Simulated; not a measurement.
# I(V) of Au(100) + 4 layers Pt(100) / 4.0 Å vacuum / Au(100), part 2 of 2

What do a few layers of another metal do to the tunnel current? Case: Au(100) + 4 layers Pt(100) / 4.0 Å vacuum / Au(100).

unnamed code; plane-wave DFT, PBE, PAW files; density and current solved under bias between two reservoirs (Landauer), atoms on ideal sites; PAW set soft_1.

So far: Set-up; Current against voltage.

**2. Current against voltage (continued)**

Electrostatic potential energy in the ca plane at fractional y = 0.000, with atoms of Au and Pt within 0.2 Å of it. With pseudopotentials it is smooth inside the atoms' cores, unlike the true potential.

Ten even steps from '0' (-52 eV) to '9' (21 eV), each cell a mean:
```
10016999961001699999999999999985222479999963
52258999985225899999999999999997434689999985
87789999998778999999999999999999877899999998
99999999999999999999999999999999999999999999
98899999999889999999999999999999888999999999
74468999987446899999999999999998656799999987
20027999973002799999999999999986323589999974
10016999961001699999999999999985222479999863
```
Columns run along c (16.0 Å, from fractional 0.44 to 0.67 of the cell; values clipped at the 3rd and 97th percentile), rows up along a (2.9 Å). Atoms in or near the plane, at fractional coordinates: Pt at (0.45, 0.00), Pt at (0.50, 0.00), Au at (0.61, 0.00).

Valence density in the ca plane at fractional y = 0.000, with atoms of Au and Pt within 0.2 Å of it. It is the smooth field of the valence electrons, not physical close to the nuclei.

Values in units of 1e0 e/Å³, 5 rows by 16 columns, each cell a mean:
```
4.4 5.7 0.3 0.2 3.6 6.5 0.3 0.2 3.5 5.6 0.3 0.4 6.3 2.8 0.2 0.1
0.7 0.8 0.2 0.2 0.6 0.9 0.2 0.2 0.6 0.9 0.3 0.3 1.0 0.5 0.2 0.1
0.3 0.3 0.2 0.2 0.2 0.3 0.2 0.3 0.3 0.3 0.3 0.3 0.3 0.3 0.3 0.1
1.5 1.9 0.2 0.2 1.2 2.1 0.2 0.2 1.2 1.9 0.3 0.3 2.2 1.0 0.2 0.1
5.8 7.6 0.3 0.2 4.7 8.6 0.4 0.2 4.6 7.2 0.4 0.5 8.0 3.7 0.2 0.1
```
Columns run along c (16.0 Å, from fractional 0.32 to 0.55 of the cell), rows up along a (2.9 Å). Atoms in or near the plane, at fractional coordinates: Au at (0.33, 0.00), Au at (0.39, 0.00), Pt at (0.45, 0.00), Pt at (0.50, 0.00).

The biased cycles converged, and the potential of a lead differs from one period to the next by at most 204 meV, more than the few hundredths of an eV wanted.

By hand: at 1 V the transmission averages 0.216 per spin between −V/2 and V/2, so I ≈ G0 T V = 7.748×10⁻⁵ S × 0.216 × 1 V = 1.7e-5 A, against 1.7e-5 A from the program's sum.

**3. Slope of the curve**

This step: plane-wave DFT, PBE, PAW files; density and current solved under bias between two reservoirs (Landauer), differences of the sweep; PAW set soft_1.

Table of dI/dV by differences by bias:

```
bias (V)  dI/dV by differences (G0 a cell)
  -0.750                             0.224
  -0.250                             0.210
   0.250                             0.217
   0.750                             0.215
```

Rectification, by row:

```
|V| (V)  I(+V) / |I(-V)|
    0.5            1.033
      1           0.9949
```

**4. The same junction, with changed settings**

A repeat with a deliberate mistake in the input, to see how the program answers it.

This step: plane-wave DFT, PBE, PAW files; density and current solved under bias between two reservoirs (Landauer), atoms on ideal sites; changed: output.current_voltage.n_extra_bands = 1.

input.yaml

```yaml
crystal:
  lattice:
    - [2.8837582304, 0.0, 0.0]
    - [0.0, 2.8837582304, 0.0]
    - [0.0, 0.0, 70.2269937248]
  atoms:
    - { symbol: Au, position: [0.0, 0.0, 0.0996767714] }
    - { symbol: Au, position: [0.5, 0.5, 0.1287129709] }
    - { symbol: Au, position: [0.0, 0.0, 0.1577491704] }
    - { symbol: Au, position: [0.5, 0.5, 0.1867853699] }
    - { symbol: Au, position: [0.0, 0.0, 0.2158215694] }
    - { symbol: Au, position: [0.5, 0.5, 0.2448577689] }
    - { symbol: Au, position: [0.0, 0.0, 0.2738939684] }
    - { symbol: Au, position: [0.5, 0.5, 0.3029301679] }
    - { symbol: Au, position: [0.0, 0.0, 0.3319663674] }
    - { symbol: Au, position: [0.5, 0.5, 0.3610025669] }
    - { symbol: Au, position: [0.0, 0.0, 0.3900387664] }
    - { symbol: Au, position: [0.5, 0.5, 0.4190749659] }
    - { symbol: Pt, position: [0.0, 0.0, 0.4465036104] }
    - { symbol: Pt, position: [0.5, 0.5, 0.4723246999] }
    - { symbol: Pt, position: [0.0, 0.0, 0.4981457895] }
    - { symbol: Pt, position: [0.5, 0.5, 0.523966879] }
    - { symbol: Au, position: [0.5, 0.5, 0.5809250341] }
    - { symbol: Au, position: [0.0, 0.0, 0.6099612336] }
    - { symbol: Au, position: [0.5, 0.5, 0.6389974331] }
    - { symbol: Au, position: [0.0, 0.0, 0.6680336326] }
    - { symbol: Au, position: [0.5, 0.5, 0.6970698321] }
    - { symbol: Au, position: [0.0, 0.0, 0.7261060316] }
    - { symbol: Au, position: [0.5, 0.5, 0.7551422311] }
    - { symbol: Au, position: [0.0, 0.0, 0.7841784306] }
    - { symbol: Au, position: [0.5, 0.5, 0.8132146301] }
    - { symbol: Au, position: [0.0, 0.0, 0.8422508296] }
    - { symbol: Au, position: [0.5, 0.5, 0.8712870291] }
    - { symbol: Au, position: [0.0, 0.0, 0.9003232286] }
kpoints:
  mp_grid: { grid: [7, 7, 1] }
hamiltonian:
  xc: pbe
  pseudopotentials: { kind: paw, paw: { folder: soft_1 } }
scf:
  occupations: { method: fermi_dirac, width: 0.1 }
  max_iter: 80
output:
  current_voltage:
    leads: [[5, 7], [21, 23]]
    bias: [0.5, -0.5, 1.0, -1.0]
    kmesh: [14, 14]
    de: 0.036
    electrode_ends: [15, 16]
    n_extra_bands: 1
  write_potential: true
  write_density: true
  volumetric_format: npy
```

On the command line:

```console
dft run input.yaml --threads 4 --pin off --max-ram 15360MiB --backend cpu --events-out ev --progress --plain --runs-dir out
```

Numbers of over 12 decimals in the logs are rounded to 6 here.

What it wrote:

```text
Error: invalid value for `output.current_voltage.n_extra_bands`: gives 265 bands, and more than the SCF's 317 are needed: raise it to 54 or more
```

Elapsed: 0.05 s, on 4 threads of Intel Xeon Platinum 8559C (Emerald Rapids), shared host; peak memory 0.077 GiB.

The input was rejected at the start.

The program's message: “Error: invalid value for `output.current_voltage.n_extra_bands`: gives 265 bands, and more than the SCF's 317 are needed: raise it to 54 or more”

The change that led to it: output.current_voltage.n_extra_bands = 1.

**5. Outcome**

```json
{"conductance at 0 V": "2.0e14 S/m²", "current density at -1 V": "-2.02e14 A/m²", "current density at -0.5 V": "-9.77e13 A/m²", "current density at 0.5 V": "1.01e14 A/m²", "current density at 1 V": "2.01e14 A/m²", "voltage drop at 1 V": "0.751 V"}
```

**Reading.** The junction passes 2.0e14 A/m² at 1 V and has a conductance of 2.0e14 S/m² at 0 V. With 0.22 G0 per surface cell the junction lies between tunnelling and contact. 75.1 % of the bias falls between the cuts in the two leads at 1 V, the rest at the reservoirs. From 0.5 to 1 V in size, I/V changes by a factor of 1.00 on the positive branch (near linear) and 1.0 on the negative one (near linear). At ±1 V the two directions differ by 0.51 % (22 % on the half mesh), too little to show a rectification. The leads' potential fails to repeat by up to 204 meV, more than the few hundredths of an eV wanted. On every other k-point the current differs by up to 26 % (at 1 V), so the mesh isn't converged. Spin-orbit coupling is left out, which matters for Au and Pt. Pt(100) is stretched by 4.0 % in plane to fit Au(100), at its own atomic volume.

[Logs are printed without paths, hosts, clocks, repeated set-up lines and the standing remarks that a program may print on its own settings, such as how far it seeks lower states.]

[Hosts, paths, dates, database ids (printed as entryN), source tags and the programs' standing remarks are cut or masked in the printed files.]
